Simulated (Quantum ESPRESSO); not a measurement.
# Parallel momentum and tunnelling conductance between two Mo(110) faces 7 Å apart

I have a transmission for electrons that cross a 7 Å vacuum gap between two Mo(110) faces at normal incidence. A conductance per area needs all the other angles too, and a full calculation must sample them over the surface Brillouin zone. Before I trust such a sum, I want to know by hand how fast the transmission should fall with parallel momentum, what share of the zone conducts, and what conductance follows.

| quantity | symbol | value | unit | origin |
| --- | --- | --- | --- | --- |
| work function of Mo(110), from a free slab | φ | 4.836 | eV | computed [1] |
| gap between the outermost atomic planes | g | 7.000 | Å | computed [2] |
| spacing of the atomic layers | d | 2.234 | Å | computed [2] |
| area of the surface cell | A | 7.061 | Å² | computed [2] |
| transmission at zero parallel momentum, Fermi level | T_0 | 0.09020 | – | computed [2] |
| length of a parallel wavevector of the mesh | q | 0.3044 | 1/Å | computed [2] |

[1] Computed: Quantum ESPRESSO 7.5, plane-wave DFT, LDA, GBRV ultrasoft pseudopotentials.

[2] Computed: Quantum ESPRESSO 7.5, transmission by pwcond, lead and junction from one cell; plane-wave DFT, LDA, GBRV ultrasoft pseudopotentials.

Constants: ħ^2/2m_0 = 3.81 eV Å²; G_0 = 7.7481×10⁻⁵ S.

## The fall with parallel momentum

Of the quantities above, only φ and T₀ are results of an LDA calculation. The gap, the layer spacing, the surface cell and the mesh were set beforehand, although the table calls them computed. The work function belongs to a separate slab with a slightly smaller surface cell than the junction; the run that fixed the slab's atomic positions is left out here.

The two faces are in register, so the parallel wavevector k is conserved, up to a reciprocal lattice vector. At the Fermi level an electron in the vacuum lacks the energy φ. Motion along the surface takes up a further ħ²k²/2m₀, so the wave decays across the gap at the rate

√(κ² + k²), with κ = √(2m₀φ)/ħ = √(φ/(ħ²/2m₀))

I take the barrier as a rectangle of height φ and width s. I also take the matching of the waves at the two surfaces, and the number of open channels, to be the same at every k as at the centre. Only the decay then changes:

T(k) = T₀ exp[−2s(√(κ² + k²) − κ)]

The real barrier is rounded and, at so small a gap, lower than φ. I keep the rectangle because for small k the exponent is −k²∫dz/κ(z). A lower barrier raises 1/κ and a narrower one shortens the path, so the two errors oppose each other.

The decay constant is

κ = √(4.836 eV / 3.81 eV Å²) = 1.127 1/Å

For the width I start the barrier at the jellium edges, half a layer spacing outside each outermost atomic plane:

s = g − d = 7.000 Å − 2.234 Å = 4.766 Å

At the mesh wavevector q = 0.3044 1/Å the decay rate rises by

√(1.127² + 0.3044²) − 1.127 = 0.04039 1/Å

and the transmission should be

T(q) = 0.09020 × exp(−2 × 4.766 × 0.04039) = 0.0614

This is a mild fall, to about two thirds of the central value.

## From one angle to an area

The Landauer formula adds the transmissions of all k:

G/A = (2e²/h) ∫ T(k) d²k/(2π)²

I assume that the metal offers a state at every k near the centre. I also let the integral run to infinity, since little is left of the exponential at the zone edge. With u = √(κ² + k²), so that k dk = u du, the effective number of channels per area is

n = (1/2π) ∫ u exp[−2s(u − κ)] du, from u = κ to ∞

n = κ(1 + 1/(2κs))/(4πs)

The zone has the area (2π)²/A, so the conducting share is f = nA:

f = 1.127 × (1 + 1/(2 × 1.127 × 4.766)) / (4π × 4.766) × 7.061 = 1.127 × 1.093 / 59.89 × 7.061 = 0.145

The units cancel, as they must for a share. The zone mean of the transmission is

T̄ = T₀f = 0.09020 × 0.145 = 0.0131

and with 10²⁰ Å² to the square metre

G/A = 7.7481×10⁻⁵ S × 0.0131 / 7.061 Å² × 10²⁰ Å²/m² = 1.44×10¹³ S/m²

One check on the rectangle remains. If T₀ were simply exp(−2κs), the width would have to be

s_eff = −ln(0.09020)/(2 × 1.127 1/Å) = 1.07 Å

This is no geometrical width, since it absorbs the lowering of the barrier, the matching at the surfaces, the number of channels and any resonance at the centre. T₀ alone cannot separate these. It does tell me that far more current passes at the centre than a full-height barrier 4.766 Å wide would suggest.

| step | symbol | value | unit |
| --- | --- | --- | --- |
| decay constant | κ | 1.127 | 1/Å |
| barrier width | s | 4.766 | Å |
| transmission at the chosen wavevector | T(q) | 0.0614 | – |
| share of the surface zone that conducts | f | 0.145 | – |
| zone mean of the transmission | T̄ | 0.0131 | – |
| conductance per area | G/A | 1.44×10¹³ | S/m² |
| width that T₀ itself implies for a rectangle of full height | s_eff | 1.07 | Å |

## Against the full calculation

The reference is a computed LDA transmission, summed over the mesh. My T₀ comes from the same calculation, so the comparison tests only the dependence on k.

| quantity | estimate | reference | unit | estimate less reference |
| --- | --- | --- | --- | --- |
| transmission at the chosen wavevector | 0.0614 | 0.307 (a) | – | −0.246 (factor 0.20) |
| zone mean; reference: weighted sum over the whole mesh | 0.0131 | 0.0769 (a) | – | −0.0638 (factor 0.17) |

(a) Full calculation, as in [2].

The estimate is five times too low at q and about six times too low in the zone mean. The conductance is low by the same factor as the mean: the full sum corresponds to roughly 8×10¹³ S/m². The individual points show why.

Computed transmission at the points of the mesh nearest the centre (computed: Quantum ESPRESSO 7.5, transmission by pwcond, lead and junction from one cell; plane-wave DFT, LDA, GBRV ultrasoft pseudopotentials):

| ∣k∣ (1/Å) | weight | T | open channels |
| --- | --- | --- | --- |
| 0 | 0.01562 | 0.09020 | 2 |
| 0.3044 | 0.06250 | 0.3073 | 2 |
| 0.3515 | 0.03125 | 0.03108 | 3 |
| 0.4971 | 0.03125 | 0.05717 | 1 |
| 0.5829 | 0.06250 | 0.8535 | 2 |
| 0.6088 | 0.06250 | 0 | 0 |
| 0.7030 | 0.03125 | 0.004085 | 2 |
| 0.7661 | 0.06250 | 7.515×10⁻⁵ | 1 |

At q the computed transmission is higher than at the centre. My exponential can never exceed one, so no other choice of height or width repairs this. The points at 0.3044 and 0.3515 1/Å are just as telling: their lengths are close, yet their transmissions differ tenfold. A barrier that is uniform along the surface cannot do that. The table thus shows that the states of the metal, and not the vacuum decay, govern the variation.

The high values look like surface resonances. Two equal faces have their resonances at the same energy, and when these couple across the gap the transmission can come close to one. The full calculation fits this reading but does not prove it. At 0.4 eV above or below the Fermi level the zone mean is only about a tenth as large. Those are the only other energies computed, however, and on so coarse a mesh the high transmission may have moved to wavevectors between the points instead of vanishing. A proof would need a fine scan in energy at a fixed k, with a narrow peak in it. The centre may be raised by a resonance too, so T₀ is no pure measure of the barrier.

Two sets of points make up nearly the whole mean. Each has a weight of one sixteenth, so the one at 0.5829 1/Å gives about 0.05 and the one at 0.3044 1/Å about 0.02, out of 0.0769. At 0.6088 1/Å there is no open channel at all, which breaks my assumption of a state at every k, but that error makes the estimate too high and cannot explain the miss.

The reference is itself soft. The centre is one point with a weight of 1/64, so my conducting share corresponds to only about nine of 64 mesh points, and a narrow resonance may be caught or missed between them. The electrodes are also unrelaxed bulk cuts with a lattice constant set beforehand, and a small shift of a surface level against the Fermi level could change the largest contribution considerably. I therefore take the factor of six as a sign that a smooth decay from the centre does not describe this junction. It is neither a settled correction nor a measure of how much resonances contribute.

For this junction, then, 0.145 is the share that follows from my assumed rectangle. The computed points cannot test it for the real, lower barrier, because the metal's states mask the decay. And 1.44×10¹³ S/m² is not a usable prediction of the computed conductance.

## Rule of thumb

Before multiplying a normal-incidence transmission by a conducting share, look at a few points off the centre, in different directions. If one of them transmits more than the centre, or if two of similar length differ severalfold, the metal's states control the current and the zone must be summed on a fine mesh. The rule works in one direction only: a smooth fall at a few points does not exclude a narrow resonance between them.

Wall times in the study that this comes from, which may hold more runs than are used here (Mo), all on 4 MPI ranks of Arm Neoverse V2, shared host:

| program | run | level | atoms | k-mesh | cutoff | wall time |
| --- | --- | --- | --- | --- | --- | --- |
| Quantum ESPRESSO's pw.x | relaxation of atoms | PBE | 5 | 10×10×1 | 40 Ry | 5 min |
| Quantum ESPRESSO's pp.x | post-processing | LDA | 5 | – | – | 0.76 s |
| Quantum ESPRESSO's pw.x | SCF | LDA | 16 | 9×11×1 | 40 Ry | 12 min |
| Quantum ESPRESSO's pwcond.x | transmission | LDA | 16 | – | – | 91 s |

Each time is that of one step. Some steps read the files of earlier runs, which need not all be listed here.
